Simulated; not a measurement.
# Simulated STM of Pt(110)-(1x3)-Sb surface alloy, part 4 of 4

Wanted: filled- and empty-state images of Pt(110)-(1x3)-Sb surface alloy.

Plane-wave DFT, PBE-D3(BJ), built-in PAW (the session's first sound run).

So far, work function, upper face (eV): step 2 (relaxing the slab, PBE D3(BJ)) 4.69; step 3 (band densities for the images, PBE D3(BJ)) 4.68; step 4 (another functional: hamiltonian.xc = "rpbe") 4.53; step 5 (another functional: hamiltonian.xc = "lda") 5.02.

## Step 7: Varying the input

Level of this step: plane-wave DFT, PBE-D3(BJ), built-in PAW; Tersoff-Hamann images.

Another changed input: it repeats the earlier run that gave the images with scf.mixing.algorithm to anderson, scf.mixing.beta to 0.2 and scf.mixing.ndim to 16; its output block differs too.

input.yaml

```yaml
crystal:
  lattice:
    - [11.76, 0.0, 0.0]
    - [0.0, 2.7718585823, 0.0]
    - [0.0, 0.0, 22.8917171645]
  atoms:
    - { symbol: Pt, position: [1.7e-09, 0.0, 0.3713133418] }
    - { symbol: Pt, position: [0.3333333317, 0.0, 0.3713133418] }
    - { symbol: Pt, position: [0.6666666667, 0.0, 0.3713133418] }
    - { symbol: Pt, position: [0.1666666667, 0.5, 0.4318561696] }
    - { symbol: Pt, position: [0.5000000017, 0.5, 0.4318561696] }
    - { symbol: Pt, position: [0.8333333317, 0.5, 0.4318561696] }
    - { symbol: Pt, position: [-0.001735702, 0.0, 0.4919512235] }
    - { symbol: Pt, position: [0.3350690354, 0.0, 0.4919512235] }
    - { symbol: Pt, position: [0.6666666667, 0.0, 0.494166192] }
    - { symbol: Pt, position: [0.1666666667, 0.5, 0.5575542028] }
    - { symbol: Pt, position: [0.5097161674, 0.5, 0.5617050003] }
    - { symbol: Pt, position: [0.8236171659, 0.5, 0.5617050003] }
    - { symbol: Pt, position: [-0.0024796387, 0.0, 0.6088838456] }
    - { symbol: Pt, position: [0.335812972, 0.0, 0.6088838456] }
    - { symbol: Sb, position: [0.6666666667, 0.0, 0.6263945343] }
kpoints:
  mp_grid: { grid: [6, 22, 1] }
hamiltonian:
  xc: pbe
  dispersion: d3bj
scf:
  occupations: { method: fermi_dirac, width: 0.05 }
  convergence: { dr2_threshold: 1.0e-09 }
  n_extra_bands: 30
  mixing: { algorithm: anderson, beta: 0.2, ndim: 16 }
efield:
  axis: 3
  dipole_correction: true
  ramp_position: 0.97
  ramp_width: 0.06
output:
  band_densities: [{ e_range: [-1.0, 0] }, { e_range: [0, 1.0] }]
  write_potential: true
  write_density: true
  volumetric_format: npy
```

Started as:

```sh
dft run input.yaml --threads 4 --pin off --max-ram 12288MiB --backend cpu --events-out ev --progress --plain --runs-dir out
```

Numbers of over 12 decimals in the logs are rounded to 6 here.

Output:

```text
[...]
Crystal: 15 atoms, lattice volume = 746.203 Å³
Basis set: ecut = 420 eV, 14631 PW (Γ)
Bands: 164, of which v1, the nominal top of the filled ones, is band 134 counted from 1 (133 counted from 0)
Symmetry: 4 space group operations
[...]
k-points: 48 of 132
[...]
SCF iter   1: F=—  HF=-181808.452188 eV  |F-HF|=—  |Δ(HF+E_count)|=         —  Δρ=9.80e-3  dr2=6.45e0  ethr=1.77e-3  p=0.064 e·Å  D=1.54e-2 V/Å  ΔV_dip=-0.35 eV  dr2_dipole=1.72e0  V_vac-E_F(+/−)=4.60/4.96 eV  ⟨swp⟩=7.9  Hψ=33376  notcnv=0  defer=501
[...]
SCF iter  21: F=-181808.315286 eV  HF=-181808.315286 eV  |F-HF|=1.28e-9  |Δ(HF+E_count)|=   1.80e-9  Δρ=1.56e-7  dr2=2.56e-10  ethr=1.00e-12  p=0.104 e·Å  D=2.51e-2 V/Å  ΔV_dip=-0.58 eV  dr2_dipole=1.15e-13  V_vac-E_F(+/−)=4.68/5.26 eV  ⟨swp⟩=14.7  Hψ=33436  notcnv=0
SCF 1 converged in 21 iterations: F = -181808.315286 eV  dr2 = 2.56e-10
[...]
SCF converged after 21 iterations
Stability not checked: this state was not tested for a lower state beside it, because the mixer in use, unlike msr1, does not test its closes by its own steps (another_mixer; see scf.mixing.algorithm and scf.lower_state_search)
Free energy (F): -181808.315286 eV
[...]
Internal energy: -181808.092619 eV  (E = F + TS)
E sigma→0 (E₀):  -181808.203952 eV
Entropy (-TS):   -0.222666 eV (-14.844 meV/atom)
Fermi energy:    3.594931 eV
Dipole field:    D = 0.025145 V/Å  (p = 0.103691 e·Å, saw-weighted, corrected)
Work function:   Φ+ = 4.6804 eV   Φ− = 5.2560 eV
[...]
--- Band table (eV; the first three rows and the last of 48) ---
  k-point 0: bands = [... 130 lower, 3.3008, 3.3720, 3.4172, 3.5210, 3.5294, 3.5667, 3.5902, 3.6230, ... 26 higher]
  k-point 1: bands = [... 130 lower, 3.1917, 3.2873, 3.4137, 3.4613, 3.5443, 3.5844, 3.6051, 3.7177, ... 26 higher]
  k-point 2: bands = [... 130 lower, 3.1047, 3.3384, 3.3570, 3.4429, 3.4777, 3.4917, 3.6009, 3.6141, ... 26 higher]
  k-point 47: bands = [... 130 lower, 3.7855, 3.8976, 3.9005, 4.3915, 4.9214, 5.1150, 5.6319, 5.6840, ... 26 higher]
--- Band densities, each state counted as filled ---
  window                                       electrons  max residual (eV)  cut levels
  e_range: [-1, 0]                             24.136364             2.9e-6           0
  e_range: [0, 1]                              11.651515             4.7e-4           0
```

Elapsed: 5.3 min, on 4 threads of Arm Neoverse V2, shared host; peak memory 6.4 GiB; 21 min of CPU time.

This step gave:

```yaml
energy_at_zero_smearing: -181808.2040 eV
work_function_upper_face: 4.680 eV
work_function_lower_face: 5.256 eV
dipole_along_the_normal: 0.1037 e·Å
decay_constant_at_minus_1_v: 1.192 Å⁻¹
decay_constant_at_plus_1_v: 1.141 Å⁻¹
step_between_the_vacuum_levels: -0.5756 eV
```

Tip height over the top atom over a1 and a2. Constant current at the density 3.927e-04 e/Å^3, sample bias -1 V.

Ten even steps from '0' (1.99 Å) to '9' (2.77 Å):
```
876422467887644689997545688
876412467887644689997545678
875311467887644689997545678
775311357887544689987545678
775311357777544679987534677
765301356776543579986434677
765200356776533578986434677
764200256776533578886434567
764200256776533578886434567
764200246776433578886434567
764200256776533578886434567
764200256776533578886434567
765200356776533578986434677
765301356776543579986434677
775311357777544679987534677
775311357887544689987545678
875311467887644689997545678
876412467887644689997545678
876422467887644689997545688
876422467887644689997545788
```
Columns: a1 from 0 to 0.975; rows upwards: a2 from 0 to 0.95.

Tip height over the top atom over a1 and a2. Constant current at the density 6.069e-04 e/Å^3, sample bias +1 V.

Values in Å, 12 rows by 16 columns, each cell a mean:
```
2.57 2.43 2.20 2.23 2.46 2.57 2.49 2.28 2.35 2.71 2.90 2.86 2.61 2.27 2.35 2.53
2.55 2.41 2.18 2.21 2.44 2.55 2.47 2.26 2.33 2.69 2.88 2.84 2.59 2.24 2.33 2.51
2.52 2.38 2.15 2.18 2.41 2.52 2.44 2.23 2.30 2.67 2.86 2.82 2.56 2.21 2.29 2.48
2.48 2.34 2.11 2.13 2.37 2.48 2.40 2.18 2.26 2.64 2.84 2.79 2.53 2.17 2.25 2.44
2.45 2.31 2.08 2.10 2.34 2.45 2.36 2.15 2.23 2.61 2.82 2.77 2.50 2.14 2.22 2.41
2.43 2.29 2.06 2.08 2.32 2.43 2.35 2.13 2.22 2.60 2.80 2.76 2.49 2.12 2.20 2.39
2.44 2.30 2.07 2.09 2.33 2.44 2.35 2.14 2.22 2.61 2.81 2.77 2.50 2.13 2.21 2.40
2.46 2.32 2.10 2.12 2.36 2.47 2.38 2.17 2.25 2.63 2.83 2.79 2.52 2.16 2.24 2.43
2.50 2.36 2.13 2.16 2.39 2.50 2.42 2.21 2.29 2.66 2.85 2.81 2.55 2.20 2.28 2.47
2.54 2.40 2.17 2.20 2.43 2.54 2.46 2.25 2.32 2.69 2.88 2.84 2.58 2.23 2.31 2.50
2.56 2.42 2.20 2.22 2.45 2.56 2.48 2.27 2.35 2.70 2.89 2.85 2.60 2.26 2.34 2.53
2.57 2.43 2.21 2.23 2.47 2.57 2.49 2.28 2.36 2.71 2.90 2.86 2.61 2.27 2.35 2.54
```
Columns: a1 from 0 to 0.975; rows upwards: a2 from 0 to 0.95.

| quantity | this run | earlier run | difference |
| --- | --- | --- | --- |
| work function, upper face (eV) | 4.680 | 4.680 | -7.0e-6 |
| work function, lower face (eV) | 5.256 | 5.256 | 1.4e-5 |
| dipole along the normal (e·Å) | 0.1037 | 0.1037 | 3.8e-6 |
| decay constant at -1 V (Å⁻¹) | 1.192 | 1.192 | -1.4e-6 |
| corrugation at -1 V, setpoint from 2.5 Å (Å) | 0.8041 | 0.8041 | -1.0e-6 |
| decay constant at +1 V (Å⁻¹) | 1.141 | 1.141 | -8.8e-6 |
| corrugation at +1 V, setpoint from 2.5 Å (Å) | 0.9386 | 0.9386 | -6.8e-7 |

Nothing in the table moves by 0.01 in its unit (for the dipole 0.5 % and 5e-5 e·Å). The run took 21 SCF cycles against 15.

## Step 8: Results

```yaml
work_function: 4.68 eV
filled_states_sample_bias_minus_0p3_v_setpoint_the_mean_density_at_2p5_a: corrugation 0.68 Å, highest over Pt
filled_states_sample_bias_minus_0p3_v_setpoint_the_mean_density_at_4_a: corrugation 0.25 Å, highest over Pt
filled_states_sample_bias_minus_1_v_setpoint_the_mean_density_at_2p5_a: corrugation 0.80 Å, highest over Sb
filled_states_sample_bias_minus_1_v_setpoint_the_mean_density_at_4_a: corrugation 0.41 Å, highest over Sb
filled_states_sample_bias_minus_2_v_setpoint_the_mean_density_at_2p5_a: corrugation 0.93 Å, highest over Sb
filled_states_sample_bias_minus_2_v_setpoint_the_mean_density_at_4_a: corrugation 0.54 Å, highest over Sb
empty_states_sample_bias_plus_0p3_v_setpoint_the_mean_density_at_2p5_a: corrugation 0.83 Å, highest over Sb
empty_states_sample_bias_plus_0p3_v_setpoint_the_mean_density_at_4_a: corrugation 0.39 Å, highest over Sb
empty_states_sample_bias_plus_1_v_setpoint_the_mean_density_at_2p5_a: corrugation 0.94 Å, highest over Sb
empty_states_sample_bias_plus_1_v_setpoint_the_mean_density_at_4_a: corrugation 0.55 Å, highest over Sb
empty_states_sample_bias_plus_2_v_setpoint_the_mean_density_at_2p5_a: corrugation 0.88 Å, highest over Sb
empty_states_sample_bias_plus_2_v_setpoint_the_mean_density_at_4_a: corrugation 0.41 Å, highest over Sb
```

What this shows: The bright spots lie over Pt or, by bias and height, over Sb in the filled states and over Sb in the empty states, with corrugations from 0.25 to 0.94 Å. Between 3 and 5 Å the density falls as exp(−2κz) with κ from 1.02 to 1.25 Å⁻¹, so the current drops by a factor of 7.7 to 12 per ångström. The Tersoff-Hamann model takes an s-wave tip and leaves out forces between tip and sample. Images nearer than 3 Å are at the edge of what it can describe. The in-plane cell was held at the value typed in, not relaxed. Spin-orbit coupling is left out, which matters for the bands of elements this heavy.

[Logs are printed without paths, hosts, clocks, repeated set-up lines and the standing remarks that a program may print on its own settings, such as how far it seeks lower states.]

[Hosts, paths, dates, database ids (printed as entryN), source tags and the programs' standing remarks are cut or masked in the printed files.]
